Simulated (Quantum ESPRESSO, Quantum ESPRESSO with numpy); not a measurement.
# KLiH2 (invented, alpha-NaFeO2 type): polar coupling, polarons and model mobilities, part 2 of 2

Wanted: Fröhlich constants, polaron energies and a first estimate of mobilities in KLiH2 (invented, alpha-NaFeO2 type). The cell was relaxed beforehand at this level; its volume lies 10.8 % under that of the starting entry.

Quantum ESPRESSO 7.5; DFT LDA, scalar-relativistic, plane waves, GBRV ultrasoft pseudopotentials.

So far. Step 5 (Linear response at Γ): The three lowest modes stand at up to 12 cm⁻¹ in size, where pure translations would give zero. Step 6 (dynmat.x): The highest mode in this list at Γ, 913.8 cm⁻¹, is mostly motion of H (100 % of the kinetic energy). The strongest infrared line lies at 460 cm⁻¹ (E_u L_3' I), followed by 631 (A_2u L_2' I) and 107 (E_u L_3' I).

## (9) Polaron and mobility models (continued)

Parabolic valleys; elastic rates added, polar scattering with in-scattering (Rode's ladder). Electrons at 300 K, model:

```
n = N_ionised (cm^-3)  mobility (cm²/Vs)  |S| (uV/K)  conductivity (S/cm)  power factor (uW/cm K²)
              1.00e15                239         972               0.0382                   0.0361
              1.00e16                237         774                0.379                    0.227
              1.00e17                227         578                 3.64                     1.22
              1.00e18                192         389                 30.8                     4.65
              1.00e19                129         200                  206                     8.25
              1.00e20               65.9          55                 1060                      3.2
```

Isotropic Froehlich model, one effective LO mode; binding, v, w, mass and radius near 0 K, while the mobility takes v and w at 300 K. Polarons, by row:

```
 carrier  Froehlich alpha  alpha hw (meV)  Feynman binding energy (meV)     v     w  model mass v²/w² (band masses)  radius (Å)  Hellwarth mobility at 300 K (cm²/Vs)
electron             1.84             197                           203  3.17  2.69                            1.39        14.9                                  74.8
    hole             3.37             361                           382  3.46  2.43                            2.02         5.8                                    13
```

300 K, model. Table of mobility, electron, mobility by carriers:

```
carriers (cm^-3)  mobility, electron, mobility (cm²/Vs)
          1.0e15                                    239
          1.0e16                                    237
          1.0e17                                    227
          1.0e18                                    192
          1.0e19                                    129
          1.0e20                                   65.9
```

Models at n = N_ionised = 1e16 cm^-3; no intervalley or optical deformation scattering. Table of electron mobility by temperature; values in cm²/Vs:

```
temperature (K)  Hellwarth polaron  acoustic  polar optical  impurity  total
            100              1.1e5      3450          1.6e6     28100   2510
            150               2620      1880          26800     45800   1500
            200                424      1220           3420     65200    815
            300               74.8       664            407     1.1e5    237
            400               32.9       431            130     1.6e5   95.6
            500               20.5       309           62.9     2.1e5   50.7
            700               12.1       186           26.5     3.2e5   22.9
```

Models at n = N_ionised = 1e16 cm^-3; no intervalley or optical deformation scattering. The hole mobility, Hellwarth polaron by temperature:

```
temperature (K)  hole mobility, Hellwarth polaron (cm²/Vs)
            100                                      20000
            150                                        457
            200                                         74
            300                                         13
            400                                       5.67
            500                                       3.53
            700                                       2.13
```

Formulas: α = (e²/4πε₀ħ)(1/ε∞ − 1/ε₀)√(m/2ħω) with the density-of-states mass of one valley; Feynman's variational v and w at temperature (Ōsaka), with Hellwarth's mobility on the conductivity mass; acoustic rate ∝ D² kT g(E)/C; Brooks–Herring impurities; elastic rates added at each energy, and the polar term solved with its in-scattering on Rode's ladder of energies E ± ħω; hydrogenic level 13.6 eV · m/ε₀² on the conductivity mass.

The models took:

| Property | Result |
| --- | --- |
| masses from | DFT LDA, scalar-relativistic, plane waves, GBRV ultrasoft pseudopotentials  |
| coupling from | DFT LDA, scalar-relativistic, plane waves, GBRV ultrasoft pseudopotentials  |
| ε∞ | 3.652  |
| ε static | 19.34  |
| LO energy | 107.3 meV, effective (Hellwarth-Biaggio B) |
| longitudinal modulus | 41.1 GPa |
| potential reference | deepest semicore band  |
| electron DOS mass | 0.541 m_e, one valley and band |
| electron conductivity mass | 0.509 m_e |
| electron valleys or bands | 1  |
| electron deformation potential | 4.32 eV (0.5 at least) |
| hole DOS mass | 1.81 m_e, one valley and band |
| hole conductivity mass | 1.07 m_e |
| hole valleys or bands | 3  |

## (10) Outcome

```json
{
 "electron polaron": "α = 1.84, binding 203 meV, Hellwarth mobility (polar modes) 74.8 cm²/Vs at 300 K",
 "hole polaron": "α = 3.37, binding 382 meV, Hellwarth mobility (polar modes) 13 cm²/Vs at 300 K",
 "electron mobility, model, 300 K, 1e17 cm⁻³": "227 cm²/Vs",
 "electron hydrogenic level": "18.5 meV, effective-mass donor or acceptor, conductivity mass and static constant",
 "electron bohr radius": "20.1 Å",
 "hole hydrogenic level": "38.9 meV, effective-mass donor or acceptor, conductivity mass and static constant",
 "hole bohr radius": "9.58 Å",
 "Wannier exciton binding": "352, 12.5 meV, with eps_inf and with eps_static"
}
```

In words: Both carriers couple with intermediate strength, and form large polarons of raised mass. No relaxation-time mobility is given for the hole: its polar coupling is too strong for a scattering picture. The continuum model cannot tell whether a carrier traps itself on a few atoms, as holes do in many halides and oxides. Two models stand side by side: the polaron model dresses the carrier and counts polar modes alone, while the relaxation-time model keeps the bare mass and adds acoustic and impurity scattering, so their mobilities need not agree. Hellwarth's formula also reads low where kT is well under the phonon energy, by about 3kT/2ħω. For electrons at 300 K and 1e16 cm⁻³ the polar optical scattering limits the model's mobility. The pressure coefficient in the table follows from the strain along each axis, since pressure strains this cell unevenly. The masses differ strongly by direction, which one averaged mobility hides. These are closed-form models on parabolic, isotropic bands, good for trends. They leave out intervalley, optical deformation and piezoelectric scattering, so where polar coupling is weak the mobilities can be several times too high, for holes up to ten times. Semilocal functionals usually give gaps that are too small, and light masses that are too light along with them. The structure was built on a prototype and is not known to exist; its stability against other structures was not tested. Below cubic symmetry pressure strains the axes unequally, so the pressure coefficient is built from the potentials along the axes and differs from −a/B.

Measured cost of this study's runs, whether or not they are used above (LDA, KLiH2, 4 atoms, cutoff 45 Ry), on shared hosts:

| program | run | k-mesh | hardware | runs | wall time |
| --- | --- | --- | --- | --- | --- |
| Quantum ESPRESSO's pw.x | SCF | 9×9×9 | 4 MPI ranks of Arm Neoverse V2 | 1 | 28 s |
| Quantum ESPRESSO's pw.x | bands at fixed density | – | 4 MPI ranks of Arm Neoverse V2 | 1 | 67 s |
| Quantum ESPRESSO's ph.x | phonons by linear response | 9×9×9 | 4 MPI ranks of Arm Neoverse V2 | 1 | 9.2 min |
| Quantum ESPRESSO's dynmat.x | zone-centre modes, IR and Raman | 9×9×9 | 1 thread of Arm Neoverse V2 | 3 | 0.46 to 0.47 s each |

Each time is that of one step. Some steps read the files of earlier runs, which need not all be listed here.

[Launcher and loader lines and one remark on files are left out of these logs.]

[Logs are printed without paths, hosts, clocks, repeated set-up lines and the standing remarks that a program may print on its own settings, such as how far it seeks lower states.]

[Hosts, paths, dates, database ids (printed as entryN), source tags and the programs' standing remarks are cut or masked in the printed files.]
